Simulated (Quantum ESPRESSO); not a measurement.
# CrO2: valence-band photoemission, part 17 of 22

Aim: the valence spectrum of CrO2 from He I to hard X-rays, and which orbitals make each feature.

Quantum ESPRESSO 7.5; DFT, LDA, plane waves, ultrasoft GBRV pseudopotentials, scalar-relativistic (the session's first sound run).

So far. Step 13 (Antiparallel moments: bands): Of the bands kept, 4 cross the Fermi level on this path, both spins counted. Step 17 (Another Hubbard U: bands): Of the bands kept, 3 cross the Fermi level on this path, both spins counted.

### 18. Other settings: self-consistent run

The geometry of step 2 again, with the k-mesh and the solver changed.

This step: DFT, LDA, plane waves, ultrasoft GBRV pseudopotentials, scalar-relativistic; changed: K_POINTS = [3, 3, 4], diagonalization = "rmm-davidson" (Quantum ESPRESSO 7.5).

Other settings are tried.

Input file scf.in:

```
&control
  calculation = 'scf'
  prefix = 'pes'
  outdir = './tmp'
  pseudo_dir = './pp'
  tprnfor = .true.
  tstress = .true.
/
&system
  ibrav = 0
  nat = 6
  ntyp = 2
  ecutwfc = 40.0
  ecutrho = 200.0
  occupations = 'smearing'
  nbnd = 44
  smearing = 'fd'
  degauss = 0.00147
  nspin = 2
  starting_magnetization(1) = 0.214
/
&electrons
  conv_thr = 3.6e-08
  mixing_beta = 0.3
  electron_maxstep = 120
  diagonalization = 'rmm-davidson'
/
ATOMIC_SPECIES
Cr 51.9961 cr_lda_v1.5.uspp.F.UPF
O 15.9990 o_lda_v1.2.uspp.F.UPF
CELL_PARAMETERS angstrom
 4.421000000 0.000000000 0.000000000
 0.000000000 4.421000000 0.000000000
 0.000000000 0.000000000 2.917000000
ATOMIC_POSITIONS crystal
Cr 0.500000000 0.500000000 0.500000000
Cr 0.000000000 0.000000000 0.000000000
O 0.801000000 0.199000000 0.500000000
O 0.699000000 0.699000000 0.000000000
O 0.199000000 0.801000000 0.500000000
O 0.301000000 0.301000000 0.000000000
K_POINTS automatic
3 3 4 0 0 0
```

Run with:

```sh
$ OMP_NUM_THREADS=1 mpirun -n 4 pw.x -nk 4 -in scf.in > scf.out
```

Log:

```text
[banner, memory and clock lines left out]
Program PWSCF v.7.5 starts

          URL

     Message from routine setup:
     using ibrav=0 with symmetry is DISCOURAGED, use correct ibrav instead

     G-vector sticks info

     bravais-lattice index     =            0
     lattice parameter (alat)  =       8.3545  a.u.
     unit-cell volume          =     384.7460 (a.u.)^3
     number of atoms/cell      =            6
     number of atomic types    =            2
     number of electrons       =        52.00
     number of Kohn-Sham states=           44
     kinetic-energy cutoff     =      40.0000  Ry
     charge density cutoff     =     200.0000  Ry
     scf convergence threshold =      3.6E-08
     mixing beta               =       0.3000
     number of iterations used =            8  plain     mixing
     Exchange-correlation= SLA  PZ   NOGX NOGC
                           (   1   1   0   0   0   0   0)

     celldm(1)=   8.354479  celldm(2)=   0.000000  celldm(3)=   0.000000
     celldm(4)=   0.000000  celldm(5)=   0.000000  celldm(6)=   0.000000

     crystal axes: (cart. coord. in units of alat)
               a(1) = (   1.000000   0.000000   0.000000 )
               a(2) = (   0.000000   1.000000   0.000000 )
               a(3) = (   0.000000   0.000000   0.659805 )

     reciprocal axes: (cart. coord. in units 2 pi/alat)
               b(1) = (  1.000000  0.000000  0.000000 )
               b(2) = (  0.000000  1.000000  0.000000 )
               b(3) = (  0.000000  0.000000  1.515598 )

     PseudoPot. # 1 for Cr read from file:
     ./pp/cr_lda_v1.5.uspp.F.UPF
     Pseudo is Ultrasoft + core correction, Zval = 14.0
     Generated by new atomic code, or converted to UPF format
     Using radial grid of  857 points,  6 beta functions with:
                l(1) =   0
                l(2) =   0
                l(3) =   1
                l(4) =   1
                l(5) =   2
                l(6) =   2
     Q(r) pseudized with  8 coefficients,  rinner =    0.950   0.950   0.950
                                                       0.950   0.950

     PseudoPot. # 2 for O  read from file:
     ./pp/o_lda_v1.2.uspp.F.UPF
     Pseudo is Ultrasoft + core correction, Zval =  6.0
     Generated by new atomic code, or converted to UPF format
     Using radial grid of  737 points,  5 beta functions with:
                l(1) =   0
                l(2) =   0
                l(3) =   1
                l(4) =   1
                l(5) =   2
     Q(r) pseudized with  8 coefficients,  rinner =    0.900   0.900   0.900
                                                       0.900   0.900

     atomic species   valence    mass     pseudopotential
     Cr               14.00    51.99610     Cr( 1.00)
     O                 6.00    15.99900     O ( 1.00)

     Starting magnetic structure
     atomic species   magnetization
     Cr              0.214
     O               0.000

     16 Sym. Ops., with inversion, found ( 8 have fractional translation)

   Cartesian axes

     site n.     atom                  positions (alat units)
         1        Cr     tau(   1) = (   0.5000000   0.5000000   0.3299027  )
         2        Cr     tau(   2) = (   0.0000000   0.0000000   0.0000000  )
         3        O      tau(   3) = (   0.8010000   0.1990000   0.3299027  )
         4        O      tau(   4) = (   0.6990000   0.6990000   0.0000000  )
         5        O      tau(   5) = (   0.1990000   0.8010000   0.3299027  )
         6        O      tau(   6) = (   0.3010000   0.3010000   0.0000000  )

     number of k points=     9  Fermi-Dirac smearing, width (Ry)=  0.0015
                       cart. coord. in units 2pi/alat
        k(    1) = (   0.0000000   0.0000000   0.0000000), wk =   0.0277778
        k(    2) = (   0.0000000   0.0000000   0.3788996), wk =   0.0555556
        k(    3) = (   0.0000000   0.0000000  -0.7577991), wk =   0.0277778
        k(    4) = (   0.0000000   0.3333333   0.0000000), wk =   0.1111111
        k(    5) = (   0.0000000   0.3333333   0.3788996), wk =   0.2222222
        k(    6) = (   0.0000000   0.3333333  -0.7577991), wk =   0.1111111
        k(    7) = (   0.3333333   0.3333333   0.0000000), wk =   0.1111111
        k(    8) = (   0.3333333   0.3333333   0.3788996), wk =   0.2222222
        k(    9) = (   0.3333333   0.3333333  -0.7577991), wk =   0.1111111

     Dense  grid:    18381 G-vectors     FFT dimensions: (  40,  40,  30)

     Smooth grid:    13155 G-vectors     FFT dimensions: (  36,  36,  24)

     Check: negative core charge=   -0.000010
     Generating pointlists ...
     new r_m :   0.1756 (alat units)  1.4670 (a.u.) for type    1
     new r_m :   0.1756 (alat units)  1.4670 (a.u.) for type    2

     Initial potential from superposition of free atoms

     starting charge      50.0000, renormalised to      52.0000

     negative rho (up, down):  2.348E-03 1.511E-03
     Starting wfcs are   36 randomized atomic wfcs +    8 random wfcs

     per-process dynamical memory:    29.4 Mb

     Self-consistent Calculation

     iteration #  1     ecut=    40.00 Ry     beta= 0.30
     Davidson diagonalization with overlap
     ethr =  1.00E-02,  avg # of iterations =  5.6

     negative rho (up, down):  2.039E-03 2.764E-03

     total energy              =    -479.56358795 Ry
     estimated scf accuracy    <       3.43206411 Ry

     total magnetization       =     4.00 Bohr mag/cell
     absolute magnetization    =     4.08 Bohr mag/cell

     iteration #  2     ecut=    40.00 Ry     beta= 0.30
     Davidson diagonalization with overlap
     ethr =  6.60E-03,  avg # of iterations =  1.6

     negative rho (up, down):  1.264E-03 2.951E-03

     total energy              =    -480.06600969 Ry
     estimated scf accuracy    <       1.68041088 Ry

     total magnetization       =     3.89 Bohr mag/cell
     absolute magnetization    =     4.58 Bohr mag/cell

     iteration #  3     ecut=    40.00 Ry     beta= 0.30
     RMM-DIIS diagonalization
     ethr =  3.23E-03,  avg # of iterations =  2.5

     negative rho (up, down):  5.692E-05 4.296E-03

     total energy              =    -480.31286835 Ry
     estimated scf accuracy    <       0.24357110 Ry

     total magnetization       =     4.00 Bohr mag/cell
     absolute magnetization    =     4.45 Bohr mag/cell

     iteration #  4     ecut=    40.00 Ry     beta= 0.30
     RMM-DIIS diagonalization
     ethr =  4.68E-04,  avg # of iterations =  2.6

     negative rho (up, down):  0.000E+00 4.385E-03

     total energy              =    -480.35302421 Ry
[...]
estimated scf accuracy    <       0.00001545 Ry

     total magnetization       =     4.00 Bohr mag/cell
     absolute magnetization    =     4.48 Bohr mag/cell

     iteration # 11     ecut=    40.00 Ry     beta= 0.30
     RMM-DIIS diagonalization
     ethr =  5.23E-09,  avg # of iterations =  2.9

     negative rho (up, down):  0.000E+00 4.889E-03

     total energy              =    -480.38819796 Ry
     estimated scf accuracy    <       0.00000015 Ry

     total magnetization       =     4.00 Bohr mag/cell
     absolute magnetization    =     4.48 Bohr mag/cell

     iteration # 12     ecut=    40.00 Ry     beta= 0.30
     RMM-DIIS diagonalization
     ethr =  2.95E-10,  avg # of iterations =  2.8

     negative rho (up, down):  0.000E+00 4.889E-03

     total energy              =    -480.38819799 Ry
     estimated scf accuracy    <       0.00000076 Ry

     total magnetization       =     4.00 Bohr mag/cell
     absolute magnetization    =     4.48 Bohr mag/cell

     iteration # 13     ecut=    40.00 Ry     beta= 0.30
     RMM-DIIS diagonalization
     ethr =  2.95E-10,  avg # of iterations =  2.5

     negative rho (up, down):  0.000E+00 4.889E-03

     total energy              =    -480.38819804 Ry
     estimated scf accuracy    <       0.00000004 Ry

     total magnetization       =     4.00 Bohr mag/cell
     absolute magnetization    =     4.48 Bohr mag/cell

     iteration # 14     ecut=    40.00 Ry     beta= 0.30
     RMM-DIIS diagonalization
     ethr =  7.25E-11,  avg # of iterations =  2.5

     negative rho (up, down):  0.000E+00 4.889E-03

     Magnetic moment per site  (integrated on atomic sphere of radius R)
     atom   1 (R=0.176)  charge= 10.5342  magn=  1.6985
     atom   2 (R=0.176)  charge= 10.5342  magn=  1.6985
     atom   3 (R=0.176)  charge=  5.1882  magn= -0.0498
     atom   4 (R=0.176)  charge=  5.1882  magn= -0.0498
     atom   5 (R=0.176)  charge=  5.1882  magn= -0.0498
     atom   6 (R=0.176)  charge=  5.1882  magn= -0.0498

     End of self-consistent calculation

 ------ SPIN UP ------------

          k = 0.0000 0.0000 0.0000 (  1663 PWs)   bands (ev):

   -62.3829 -62.3771 -34.1247 -34.1247 -33.9877 -33.9877 -33.9275 -33.9111
    -9.1633  -7.3500  -6.9043  -6.9043   2.6798   3.3506   3.7894   5.0044
     5.0044   6.4455   6.4455   6.8885   8.7035   8.9857   9.1150   9.1150
     9.2216   9.3856   9.3993   9.3993   9.7326  11.5614  11.6995  14.0055
    14.0055  15.1248  17.7571  20.9600  20.9600  23.9308  24.6599  25.2726
    27.5970  29.1003  29.1004  29.1674

          k = 0.0000 0.0000 0.3789 (  1655 PWs)   bands (ev):

   -62.3750 -62.3709 -34.1159 -34.1159 -34.0085 -33.9973 -33.9760 -33.9760
    -8.5916  -7.2199  -7.0229  -7.0229   3.4287   3.8141   4.5055   4.6884
     4.6884   5.3822   6.5461   7.2463   7.2463   7.4338   7.4338   8.6433
     9.6308   9.6369   9.9923  10.7150  10.7150  11.3596  12.2784  13.3243
    13.3243  14.2235  19.4031  22.9558  22.9558  24.0755  24.6921  25.9678
    26.8584  27.0408  27.6189  28.3286

          k = 0.0000 0.0000-0.7578 (  1644 PWs)   bands (ev):

   -62.3659 -62.3659 -34.1073 -34.1073 -34.0855 -34.0855 -33.9640 -33.9640
    -7.5393  -7.5393  -7.1436  -7.1436   4.0738   4.0738   4.9944   4.9944
     5.0663   5.0663   6.0892   6.0892   6.4159   6.4159   7.6932   7.6932
     9.9598   9.9598  10.5012  10.5012  11.2477  11.2477  12.8862  12.8862
    13.1617  13.1617  22.2952  22.2952  24.9056  24.9056  25.1787  25.1787
    26.5639  26.5639  27.1425  27.1425

          k = 0.0000 0.3333 0.0000 (  1655 PWs)   bands (ev):

   -62.3814 -62.3785 -34.1214 -34.1213 -33.9918 -33.9917 -33.9234 -33.9152
[...]
27.2949  28.6112  28.7901  30.1579

          k = 0.0000 0.3333 0.3789 (  1641 PWs)   bands (ev):

[...]
26.1251  26.8759  26.9914  27.8691

          k = 0.0000 0.3333-0.7578 (  1642 PWs)   bands (ev):

[...]
26.5660  26.5660  26.6452  26.6452

          k = 0.3333 0.3333 0.0000 (  1648 PWs)   bands (ev):

[...]
27.1387  27.9358  29.6658  30.4641

          k = 0.3333 0.3333 0.3789 (  1637 PWs)   bands (ev):

[...]
26.3671  26.9101  27.3909  27.7810

          k = 0.3333 0.3333-0.7578 (  1628 PWs)   bands (ev):

[...]
25.9370  26.2040  27.2658  27.7807

 ------ SPIN DOWN ----------

          k = 0.0000 0.0000 0.0000 (  1663 PWs)   bands (ev):

[...]
28.0356  29.2734  29.5039  29.5040

          k = 0.0000 0.0000 0.3789 (  1655 PWs)   bands (ev):

[...]
27.0526  27.5763  28.2116  28.6953

          k = 0.0000 0.0000-0.7578 (  1644 PWs)   bands (ev):

[...]
27.2052  27.2052  27.4980  27.4981

          k = 0.0000 0.3333 0.0000 (  1655 PWs)   bands (ev):

[...]
27.7473  29.1756  29.2857  30.2972

          k = 0.0000 0.3333 0.3789 (  1641 PWs)   bands (ev):

[...]
26.4374  27.2371  27.5163  28.4712

          k = 0.0000 0.3333-0.7578 (  1642 PWs)   bands (ev):

[...]
26.9313  26.9313  27.2682  27.2682

          k = 0.3333 0.3333 0.0000 (  1648 PWs)   bands (ev):

[...]
27.6345  28.4435  30.4574  31.1241

          k = 0.3333 0.3333 0.3789 (  1637 PWs)   bands (ev):

[...]
5.8748   6.3545   6.5665   6.8830   7.3430   7.6150   8.0639   8.5182
    11.3805  11.6981  11.9771  12.2116  12.2511  12.5025  13.9571  14.6230
    14.6720  15.3261  21.0629  22.2278  23.5970  24.6380  25.0308  25.2089
    26.9318  27.2605  28.0175  28.2389

          k = 0.3333 0.3333-0.7578 (  1628 PWs)   bands (ev):

   -60.1525 -60.1525 -32.1496 -32.1484 -31.8380 -31.8344 -31.7935 -31.7912
    -7.4784  -7.3870  -7.2577  -7.1681   3.8365   4.3287   4.3415   4.4647
     5.4114   6.0555   6.3751   6.4541   7.6306   7.9069   8.3422   8.5498
    11.0865  11.7023  12.1082  12.2763  12.2891  12.7698  13.5932  14.4525
    14.6980  15.5532  21.6585  22.3518  23.2038  24.7463  24.8512  26.0648
    26.3384  26.6178  27.7247  28.3596

     the Fermi energy is    10.4319 ev

!    total energy              =    -480.38819804 Ry
     estimated scf accuracy    <          5.1E-09 Ry
     smearing contrib. (-TS)   =      -0.00015547 Ry
     internal energy E=F+TS    =    -480.38804257 Ry

     The total energy is F=E-TS. E is the sum of the following terms:
     one-electron contribution =    -203.15343221 Ry
     hartree contribution      =     127.21718836 Ry
     xc contribution           =     -72.81544535 Ry
     ewald contribution        =    -331.63635338 Ry

     total magnetization       =     4.00 Bohr mag/cell
     absolute magnetization    =     4.48 Bohr mag/cell

     convergence has been achieved in  14 iterations

     negative rho (up, down):  0.000E+00 4.889E-03

     Forces acting on atoms (cartesian axes, Ry/au):

     atom    1 type  1   force =     0.00000000    0.00000000   -0.00000000
     atom    2 type  1   force =     0.00000000    0.00000000   -0.00000000
     atom    3 type  2   force =     0.01046832   -0.01046832   -0.00000000
     atom    4 type  2   force =    -0.01046832   -0.01046832   -0.00000000
     atom    5 type  2   force =    -0.01046832    0.01046832    0.00000000
     atom    6 type  2   force =     0.01046832    0.01046832    0.00000000

     Total force =     0.029609     Total SCF correction =     0.000005

     Computing stress (Cartesian axis) and pressure

     negative rho (up, down):  0.000E+00 4.889E-03
          total   stress  (Ry/bohr**3)                   (kbar)     P=     -127.63
  -0.00079276   0.00000000   0.00000000         -116.62        0.00        0.00
   0.00000000  -0.00079276   0.00000000            0.00     -116.62        0.00
   0.00000000   0.00000000  -0.00101723            0.00        0.00     -149.64

     XML data file, charge density, pseudopotentials, collected wavefunctions

                                        0.00s GPU  (     250 calls)
```

It took 10 s on 4 MPI ranks of Arm Neoverse V1, shared host; 40 s of CPU time.

Residual by cycle:

cycle, log10 residual and a bar from the least value:
```
        1        1.7 ##############################
        2        1.4 #############################
        3        0.5 ##########################
        5       -1.2 ####################
        6       -1.4 ####################
        7       -2.2 #################
        8       -2.7 ###############
        9       -4.4 #########
       10       -3.7 ############
       12       -5.0 #######
       13       -6.3 ###
       14       -7.2
```

The run finished with changed settings (K_POINTS = [3, 3, 4] and diagonalization = "rmm-davidson"); it serves as a test.

(Part 17 of 22 ends here.)

[Logs are printed without paths, hosts, clocks, repeated set-up lines and the standing remarks that a program may print on its own settings, such as how far it seeks lower states.]

[Hosts, paths, dates, database ids (printed as entryN), source tags and the programs' standing remarks are cut or masked in the printed files.]

[Maps of the electrostatic potential energy from the unnamed code leave out the sawtooth potential of an applied field or a dipole correction, so their vacuum need not be flat; work functions include it.]

[Peak lists hold at most the 14 tallest peaks of each spectrum; further lines can be left out.]
